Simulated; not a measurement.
# Ionisation potential and electron affinity of PtSe2/PtSe2 (1T bilayer)

Wanted: ionisation potential and electron affinity of PtSe2/PtSe2 (1T bilayer) from density functionals and G0W0.

Calculated with an electronic-structure code; density functionals and G0W0, plane waves, PAW, Coulomb interaction cut off across the vacuum.

**1. Starting point**

The cell holds 6 atoms: 2 Pt and 4 Se. Its edges and angles: a = 3.722 Å, b = 3.722 Å, c = 39.000 Å, α = 90.0°, β = 90.0°, γ = 120.0°. Regions: layer 1 (PtSe2), 3 atoms (1 Pt and 2 Se); layer 2 (PtSe2), 3 atoms (1 Pt and 2 Se). Vacuum lies along c.

The structure was relaxed with PBE-D3(BJ). The runs that relaxed it are not among those shown. Spin-orbit coupling is left out unless a step names it. The default PAW set here is soft_2. Its files were made with PBE. The Coulomb interaction is cut off across the vacuum.

**2. PBE, 6×6×1 mesh**

The cheap functional maps the bands first; the places of the edges decide which points the dearer methods must see.

This step: DFT, PBE, plane waves, PAW.

input.yaml reads:

```yaml
crystal:
  lattice:
    - [3.7215305215, 0.0, 0.0]
    - [-1.8607652608, 3.2229399726, 0.0]
    - [0.0, 0.0, 39.0]
  atoms:
    - { symbol: Pt, position: [0.0, 0.0, 0.4328472593] }
    - { symbol: Se, position: [0.3333333333, 0.6666666667, 0.4662618763] }
    - { symbol: Se, position: [0.6666666667, 0.3333333333, 0.3989629108] }
    - { symbol: Pt, position: [0.3333333333, 0.6666666667, 0.5671668297] }
    - { symbol: Se, position: [0.0, 0.0, 0.6010370892] }
    - { symbol: Se, position: [0.6666666667, 0.3333333333, 0.5335458039] }
  periodic: [true, true, false]
kpoints:
  mp_grid: { grid: [6, 6, 1] }
  band_path:
    path:
      - [0, 0, 0]
      - [0.5, 0, 0]
      - [0.3333333333333, 0.3333333333333, 0]
      - [0, 0, 0]
    npoints: 10
hamiltonian:
  xc: pbe
scf:
  occupations: { method: fermi_dirac, width: 0.02 }
  n_extra_bands: 6
output:
  eigenvalues: true
  write_density: true
  write_potential: true
  elf: true
  volumetric_format: npy
```

Run with:

```sh
$ dft run input.yaml --threads 8 --pin off --max-ram 17510MiB --backend cpu --events-out ev --progress --plain --runs-dir out
```

Numbers of over 12 decimals in the logs are rounded to 6 here.

What it wrote:

```text
scf.n_extra_bands = 6 over 50 filled bands (N_el = 100.0): the run solves 56 bands
Engine: dft, aarch64-unknown-linux-gnu
Pseudopotentials: kind: paw
Pseudopotential: Pt, paw, valence charge 18, recommended cutoff 420 eV (normal), Pt.paw
Pseudopotential: Se, paw, valence charge 16, recommended cutoff 420 eV (normal), Se.paw
Functional definition: PBE
  parameter kappa = 0.804
  parameter beta = 0.066725
  exchange = pbe_x(kappa = kappa, mu = beta*pi^2/3)
  correlation = pbe_c(beta = beta)
Crystal: 6 atoms, lattice volume = 467.777 Å³
Basis set: ecut = 420 eV, 9215 PW (Γ)
Bands: 56, of which v1, the nominal top of the filled ones, is band 50 counted from 1 (49 counted from 0)
Symmetry: 6 space group operations
Space group: P3m1 (ITA 156), of the structure as read, at distance tolerance 7.8e-5 Å
k-points: 7 of 36 (time reversal used)
Non-local potential: Pt, projectors of the file, l = 0: 3, l = 1: 2, l = 2: 2, l = 3: 1
Non-local potential: Se, projectors of the file, l = 0: 2, l = 1: 2, l = 2: 3, l = 3: 1
PAW form: soft (Blöchl's): semilocal exchange-correlation on the pseudo side does not see the compensation charge
PAW one-centre angular grid: Pt, 590 points (default); XC on 64 Gauss nodes
PAW one-centre angular grid: Se, 590 points (default); XC on 64 Gauss nodes
Initial density: superposition of atomic densities (neutral atoms: chi_scale 0, normalization atom), corrected by the library's trained network
Initial wavefunctions: pseudopotential atomic-orbital guess
Functional: x = pbe(κ = 0.804, μ = 0.219515), c = pbe(β = 0.066725)
SCF iter   1: F=—  HF=-46924.644596 eV  |F-HF|=—  |Δ(HF+E_count)|=         —  Δρ=1.60e-3  dr2=2.84e-2  ethr=1.77e-3  ⟨swp⟩=13.4  Hψ=2289  notcnv=0
preconditioner: auto → Resta (q_TF=auto, 2.110 Å⁻¹)  ε∞=3.0  [insulator: Δε(μ)=0.892 eV  Ē_g=8.021 eV  σ=0.020 eV  W_gap=1.00  n_scr=92 (ndim 8)  ℏωp=11.4 eV  f_vac=0.715  D(μ)=0.00/eV (n_scr^D=0)  ε∞_Penn≈3.0  vacuum switching on, ρ_ref=4.7e-3 e/Å³]
SCF iter   2: F=—  HF=-46924.644555 eV  |F-HF|=—  |Δ(HF+E_count)|=   4.08e-5  Δρ=1.25e-3  dr2=8.27e-2  ethr=2.84e-5  ⟨swp⟩=4.1  Hψ=891  notcnv=0  defer=10
SCF iter   3: F=—  HF=-46924.641007 eV  |F-HF|=—  |Δ(HF+E_count)|=   3.55e-3  Δρ=6.57e-4  dr2=1.63e-2  ethr=2.84e-5  ⟨swp⟩=3.7  Hψ=581  notcnv=0  defer=10
SCF iter   4: F=—  HF=-46924.640428 eV  |F-HF|=—  |Δ(HF+E_count)|=   5.78e-4  Δρ=3.72e-4  dr2=8.53e-4  ethr=1.63e-5  ⟨swp⟩=2.1  Hψ=571  notcnv=0  defer=10
SCF iter   5: F=—  HF=-46924.640529 eV  |F-HF|=—  |Δ(HF+E_count)|=   1.01e-4  Δρ=1.37e-4  dr2=2.47e-4  ethr=8.53e-7  ⟨swp⟩=2.9  Hψ=598  notcnv=0  defer=10
SCF iter   6: F=—  HF=-46924.640546 eV  |F-HF|=—  |Δ(HF+E_count)|=   1.68e-5  Δρ=5.64e-5  dr2=3.70e-5  ethr=2.47e-7  ⟨swp⟩=2.9  Hψ=566  notcnv=0  defer=10
SCF iter   7: F=—  HF=-46924.640661 eV  |F-HF|=—  |Δ(HF+E_count)|=   1.15e-4  Δρ=2.90e-5  dr2=4.32e-6  ethr=3.70e-8  ⟨swp⟩=2.7  Hψ=562  notcnv=0  defer=10
SCF iter   8: F=—  HF=-46924.640665 eV  |F-HF|=—  |Δ(HF+E_count)|=   4.51e-6  Δρ=1.25e-5  dr2=1.29e-6  ethr=4.32e-9  ⟨swp⟩=3.0  Hψ=675  notcnv=0  defer=10
SCF iter   9: F=—  HF=-46924.640666 eV  |F-HF|=—  |Δ(HF+E_count)|=   7.46e-7  Δρ=5.40e-6  dr2=1.97e-7  ethr=1.29e-9  ⟨swp⟩=3.0  Hψ=579  notcnv=0  defer=10
SCF iter  10: F=-46924.640666 eV  HF=-46924.640666 eV  |F-HF|=3.67e-8  |Δ(HF+E_count)|=   2.31e-7  Δρ=1.76e-6  dr2=1.36e-8  ethr=1.00e-10  ⟨swp⟩=13.0  Hψ=1189  notcnv=0
SCF 1 converged in 10 iterations: F = -46924.640666 eV  dr2 = 1.36e-8
[...]
NSCF: frozen V_eff on 31 k-points
WARN: The output density's exchange-correlation potential varies sharply where the density is thin. Do not read a vacuum level from v_tot or v_xc, or from such a field of the output density. On a cell that repeats whose density bears no net charge and no dipole along the vacuum's axis use v_es (v_loc + v_h of the components); under efield.dipole_correction with no amplitude use v_es + v_field, which holds any externa [...]
SCF converged after 10 iterations
Free energy (F): -46924.640666 eV
Harris-Foulkes:  -46924.640666 eV  (|F-HF|=3.67e-8)
Internal energy: -46924.640666 eV  (E = F + TS)
E sigma→0 (E₀):  -46924.640666 eV
Fermi energy:    -4.721363 eV
--- Per-component energies (eV) ---
  E_band       = -3699.423987
  E_kinetic    = 1747.617334
  E_local      = -500886.989150  (includes V_loc(G=0)·N_el)
  E_nonlocal   = -1981.435549
  E_hartree    = 249062.945712
  E_xc         = -940.262715
  E_vxc        = -998.246246  (∫ρ·V_xc dr)
  E_paw        = -26555.576918  (= ΣΔE_a)
  E_vpaw       = 293.743049  (= ΣTr[D̂ρ^β])
  E_aug_tail   = -0.001952  (compensation charges beyond the density's cutoff)
  E_ewald      = 232629.062573
  E_smearing   = -0.000000  (= −TS)
  E_closure    = -0.000000  (closes the sum)
  Σ components = -46924.640666   (vs F -46924.640666, Δ=0.00e0)
--- Band table (eV; the first three rows and the last of 7) ---
  k-point 0: bands = [... 46 lower, -5.8947, -5.6521, -5.6521, -5.2807, -2.9323, -2.9323, -2.6342, -2.6342, ... 2 higher]
  k-point 1: bands = [... 46 lower, -5.9731, -5.8557, -5.6989, -5.1622, -4.0495, -3.7266, -3.2893, -2.8974, ... 2 higher]
  k-point 2: bands = [... 46 lower, -6.7248, -6.4762, -6.4541, -6.0537, -4.1697, -3.4042, -3.3954, -2.8880, ... 2 higher]
  k-point 6: bands = [... 46 lower, -6.9152, -6.7134, -6.5378, -6.5266, -4.3020, -3.9970, -3.8878, -3.3527, ... 2 higher]
```

Elapsed: 7.3 s, on 8 threads of Arm Neoverse V2, shared host; peak memory 1.6 GiB.

Reading the cycles: dr2 is the Hartree energy of the density residual (eV), the measure of convergence; HF is the Harris–Foulkes estimate of the energy, which meets the free energy F at convergence.

Numbers from this step:

```yaml
filled_bands: 50
gap: 0.4415 eV
valence_top_at: k = (0.067, 0.067, 0.000)
conduction_bottom_at: k = (0.250, 0.000, 0.000)
least_direct_gap: 1.077 eV
cell_height: 39.00 Å
thickness_between_outer_atoms: 7.881 Å
ionisation_potential_top_face: 4.901 eV
electron_affinity_top_face: 4.460 eV
```

The gap is indirect, with the least direct gap 0.64 eV higher.

Table of planar mean of the electrostatic potential energy by height above the sheet's middle:

```tsv
height above the sheet's middle (Å)	planar mean of the electrostatic potential energy (eV)
-10.5	0.0482
-10.0	0.0482
-9.5	0.0481
-9.0	0.0481
-8.5	0.0481
-8.0	0.0477
-7.5	0.0462
-7.0	0.0409
-6.5	0.0207
-6.0	-0.0641
-5.5	-0.409
-5.0	-1.96
-4.5	-6.52
-4.0	-8.38
-3.5	-10.8
-3.0	-16.0
-2.5	-17.7
-2.0	-13.9
-1.5	-9.31
-1.0	-7.81
-0.5	-4.39
0.0	-1.86
0.5	-4.54
1.0	-7.93
1.5	-9.39
2.0	-13.9
2.5	-17.8
3.0	-16.0
3.5	-10.8
4.0	-8.47
4.5	-6.61
5.0	-2.05
5.5	-0.504
6.0	-0.160
6.5	-0.0754
7.0	-0.0553
7.5	-0.0500
8.0	-0.0486
8.5	-0.0483
9.0	-0.0482
9.5	-0.0482
10.0	-0.0482
10.5	-0.0482
```

**3. HSE06, 6×6×1 mesh**

The screened hybrid is the usual rung above semilocal functionals: a quarter of exact exchange, cut off beyond a few ångström.

This step: DFT, HSE06, plane waves, PAW.

input.yaml: that of step 2 with these lines changed.

```diff
@@ -17,11 +17,13 @@
     path:
-      - [0, 0, 0]
-      - [0.5, 0, 0]
-      - [0.3333333333333, 0.3333333333333, 0]
-      - [0, 0, 0]
-    npoints: 10
+      - [0.0, 0.0, 0.0]
+      - [0.5, 0.0, 0.0]
+      - [0.3333333333, 0.3333333333, 0.0]
+      - [0.0666666667, 0.0666666667, 0.0]
+      - [0.25, 0.0, 0.0]
+      - [0.2, 0.0, 0.0]
+    npoints: 1
 hamiltonian:
-  xc: pbe
+  xc: hse06
 scf:
-  occupations: { method: fermi_dirac, width: 0.02 }
+  occupations: { method: fixed }
   n_extra_bands: 6
```

What it wrote:

```text
[...]
davidson cushion auto → on  (no smearing: the cushion is to keep the highest requested band from converging to the state above it; pin scf.eigensolver.cushion to override)
Crystal: 6 atoms, lattice volume = 467.777 Å³
Basis set: ecut = 420 eV, 9215 PW (Γ)
Bands: 56, of which v1, the nominal top of the filled ones, is band 50 counted from 1 (49 counted from 0)
Symmetry: 6 space group operations
[...]
k-points: 7 of 36 (time reversal used)
[...]
SCF iter   1: F=—  HF=-46924.655107 eV  |F-HF|=—  |Δ(HF+E_count)|=         —  Δρ=2.87e-3  dr2=6.26e-2  ethr=1.77e-3  ⟨swp⟩=13.0  Hψ=1748  notcnv=0
[...]
SCF iter   6: F=—  HF=-46924.649393 eV  |F-HF|=—  |Δ(HF+E_count)|=   4.90e-3  Δρ=2.23e-4  dr2=2.97e-4  ethr=3.27e-7  ⟨swp⟩=5.0  Hψ=1999  notcnv=0
[...]
NSCF: frozen V_eff on 6 k-points
[...]
hybrid SCF converged: 2 outer / 16 inner (+7 warm-up), last move |dexx| = 7.92e-6 eV, tail = 3.47e-7 eV
Stability not checked: this state was not tested for a lower state beside it, because the functional holds exact exchange (a hybrid, or Hartree-Fock), whose exchange loop this test does not read (fock_operator; see scf.lower_state_search)
Free energy (F): -46935.111878 eV
Frozen-core exchange: fock
[...]
Internal energy: -46935.111878 eV  (E = F + TS)
E sigma→0 (E₀):  -46935.111878 eV
Fermi energy:    -5.585140 eV
[...]
--- Band table (eV; the first three rows and the last of 7) ---
  k-point 0: bands = [... 46 lower, -6.3704, -6.0984, -6.0984, -5.6147, -2.7800, -2.7800, -2.4354, -2.4354, ... 2 higher]
  k-point 1: bands = [... 46 lower, -6.5519, -6.4387, -6.2384, -5.5851, -3.9782, -3.6211, -3.1314, -2.6866, ... 2 higher]
  k-point 2: bands = [... 46 lower, -7.4670, -7.1449, -7.0994, -6.6653, -4.0653, -3.2328, -3.2292, -2.6530, ... 2 higher]
  k-point 6: bands = [... 46 lower, -7.9140, -7.6681, -7.4208, -7.4019, -4.1817, -3.8551, -3.7108, -3.1361, ... 2 higher]
  the weakly bound empty levels are not read free of the cell's end (exact_exchange)
```

The job ended after 2.5 min (8 threads; peak memory 8.2 GiB; 18 min of CPU time).

Numbers from this step:

```
gap                             : 0.9128 eV
valence top at                  : k = (0.067, 0.067, 0.000)
conduction bottom at            : k = (0.250, 0.000, 0.000)
least direct gap                : 1.593 eV
cell height                     : 39.00 Å
thickness between outer atoms   : 7.881 Å
ionisation potential (top face) : 5.281 eV
electron affinity (top face)    : 4.368 eV
exact-exchange fraction         : 0.25
```

The gap stands +0.47 eV against PBE.

**4. G0W0@PBE, 328 bands, 6×6×1 mesh**

G0W0 replaces the xc potential by the self-energy, built once from these orbitals. Only a window of levels is corrected, while the sums run over the empty bands that the input names.

This step: G0W0 on PBE, plane waves, PAW.

input.yaml: that of step 3 with these lines changed.

```diff
@@ -15,21 +15,11 @@
   mp_grid: { grid: [6, 6, 1] }
-  band_path:
-    path:
-      - [0.0, 0.0, 0.0]
-      - [0.5, 0.0, 0.0]
-      - [0.3333333333, 0.3333333333, 0.0]
-      - [0.0666666667, 0.0666666667, 0.0]
-      - [0.25, 0.0, 0.0]
-      - [0.2, 0.0, 0.0]
-    npoints: 1
 hamiltonian:
-  xc: hse06
+  xc: pbe
 scf:
   occupations: { method: fixed }
-  n_extra_bands: 6
-output:
-  eigenvalues: true
-  write_density: true
-  write_potential: true
-  elf: true
-  volumetric_format: npy
+gw:
+  n_empty_bands: 278
+  ecut_chi: 41
+  qp_bands: [v2, c2]
+  qp_kpoints: band_edges
+  screening: { model: contour_deformation }
```

What it wrote:

```text
[...]
Crystal: 6 atoms, lattice volume = 467.777 Å³
Basis set: ecut = 420 eV, 9215 PW (Γ)
Bands: 60, of which v1, the nominal top of the filled ones, is band 50 counted from 1 (49 counted from 0)
Symmetry: 6 space group operations
[...]
k-points: 7 of 36 (time reversal used)
[...]
1    52     -3.7266   -16.0566    -2.3864   -19.0826  0.7226    -3.0662    -3.0870  root
[...]
6    49     -6.5378   -24.5292     3.4848   -21.0796  0.7010    -6.5027    -6.5025  root
     6    50     -6.5266   -24.6001     3.5345   -21.0958  0.6962    -6.4964    -6.4964  root
     6    51     -4.3020   -16.6256    -2.4983   -19.7841  0.7236    -3.6213    -3.6419  root
     6    52     -3.9971   -15.9019    -2.7359   -19.2841  0.7175    -3.3261    -3.3508  root
[key lines of the parts left out:]
SCF converged after 10 iterations
Free energy (F): -46924.640666 eV
Fermi energy:    -5.162283 eV
```

The job ended after 1.7 min (8 threads; peak memory 6 GiB).

This step gave:

```
bands summed                                 : 328
plane waves in the screening matrix          : 239
G0W0 gap on the mesh                         : 1.353 eV
k of the valence top                         : 0, 0.1667, 0
k of the conduction bottom                   : 0.3333, 0.3333, 0
starting gap on the mesh                     : 0.8602 eV
least direct G0W0 gap on the computed points : 1.564 eV
```

The gap on the mesh goes from 0.86 eV to 1.35 eV, a correction of +0.49 eV. Between the two edge states, bare exchange in place of the xc potential would open the gap by 4.49 eV, and correlation takes back 3.99 eV. The start differs from the 0.44 eV found before because this mesh misses an edge.

**5. G0W0@PBE, 739 bands, 6×6×1 mesh**

Bands and screening cutoff are moved together, since each hides the error of the other.

input.yaml: that of step 4 with these lines changed.

```diff
@@ -19,5 +19,6 @@
   occupations: { method: fixed }
+  convergence: { dr2_threshold: 1.0e-10 }
 gw:
-  n_empty_bands: 278
-  ecut_chi: 41
+  n_empty_bands: 689
+  ecut_chi: 75.0
   qp_bands: [v2, c2]
```

What it wrote:

```text
[...]
Crystal: 6 atoms, lattice volume = 467.777 Å³
Basis set: ecut = 420 eV, 9215 PW (Γ)
Bands: 60, of which v1, the nominal top of the filled ones, is band 50 counted from 1 (49 counted from 0)
Symmetry: 6 space group operations
[...]
k-points: 7 of 36 (time reversal used)
[...]
1    52     -3.7267   -16.0566    -2.6552   -19.0826  0.7171    -3.3487    -3.3559  root
[...]
6    49     -6.5379   -24.5291     3.2295   -21.0795  0.6953    -6.7604    -6.7579  root
     6    50     -6.5267   -24.6000     3.2799   -21.0958  0.6910    -6.7535    -6.7510  root
     6    51     -4.3021   -16.6256    -2.7485   -19.7841  0.7187    -3.8855    -3.8921  root
     6    52     -3.9971   -15.9020    -2.9907   -19.2842  0.7124    -3.5986    -3.6057  root
[key lines of the parts left out:]
SCF converged after 15 iterations
Free energy (F): -46924.640666 eV
Fermi energy:    -5.162324 eV
```

It took 11 min on 8 threads; peak memory 14 GiB.

This step gave:

| Property | Result |
| --- | --- |
| bands summed | 739 |
| plane waves in the screening matrix | 721 |
| G0W0 gap on the mesh | 1.414 eV |
| k of the valence top | 0, 0.1667, 0 |
| k of the conduction bottom | 0.3333, 0.3333, 0 |
| starting gap on the mesh | 0.8602 eV |
| least direct G0W0 gap on the computed points | 1.615 eV |

Against the run with 6×6×1 mesh, 278 empty bands, screening to 41 eV, the gap moves by +0.06 eV.

**6. Edges on one scale**

Energies in eV below the vacuum level of the top face. Times are wall times on 8 threads of Arm Neoverse V2, shared host, good to a factor of about two.

```tsv
level	mesh	ionisation potential	electron affinity	difference	time
PBE	6×6×1	4.90	4.46	0.44	7.3 s
HSE06	6×6×1	5.28	4.37	0.91	2.5 min
G0W0@PBE, 328 bands	6×6×1	4.95	3.59	1.35	1.7 min
G0W0@PBE, 739 bands	6×6×1	5.26	3.84	1.41	11 min
```

**7. What came out**

| Property | Result |
| --- | --- |
| PBE | IP 4.90 eV, EA 4.46 eV |
| HSE06 | IP 5.28 eV, EA 4.37 eV |
| G0W0@PBE, 739 bands (short of the band limit) | IP 5.26 eV, EA 3.84 eV |
| estimated G0W0 limit | IP 5.51 eV, EA 4.04 eV |
| known limits | not at the basis limit; coarse mesh for a sheet; no spin polarisation; d states lean on the start; no spin-orbit coupling |

**Reading.** From 328 to 739 bands the ionisation potential grows by +0.31 eV while the gap changes by +0.06 eV. A line in one over the bands estimates limits of 5.51 eV and 4.04 eV. The sheet has a dipole: the vacuum levels of its two faces differ (by 0.10 eV in one of the runs), so the bottom face's values shift. The 6×6×1 mesh misses a band edge: over a band path and the mesh of a run apart the PBE gap is 0.44 eV, so the G0W0 gap over the zone may lie about 0.42 eV below its value on the mesh. Absolute G0W0 levels, the valence edge above all, usually converge more slowly with bands than the gap, and all values hold for this one mesh. The mesh in the plane is coarse for a sheet; gap and any exciton binding can still move on denser ones. The runs have no spin polarisation. For a closed low-spin shell that is the natural state; where a d or f shell is open it is a constraint, and the gap is then not the crystal's own. With d states at the gap, one-shot GW leans hard on its start. The many-body steps are scalar-relativistic: spin-orbit coupling is not in them.

[Paths, hosts, dates, memory and timing lines, banners, echoed tables and standing remarks are left out of the program output.]

[Logs are printed without paths, hosts, clocks, repeated set-up lines and the standing remarks that a program may print on its own settings, such as how far it seeks lower states.]

[Runs of the session that timed out or met a known fault of the program may be left out.]

[Cells called generated may have been cut or substituted from an entry of the Crystallography Open Database or the Materials Project.]

[Hosts, paths, dates, database ids (printed as entryN), source tags and the programs' standing remarks are cut or masked in the printed files.]
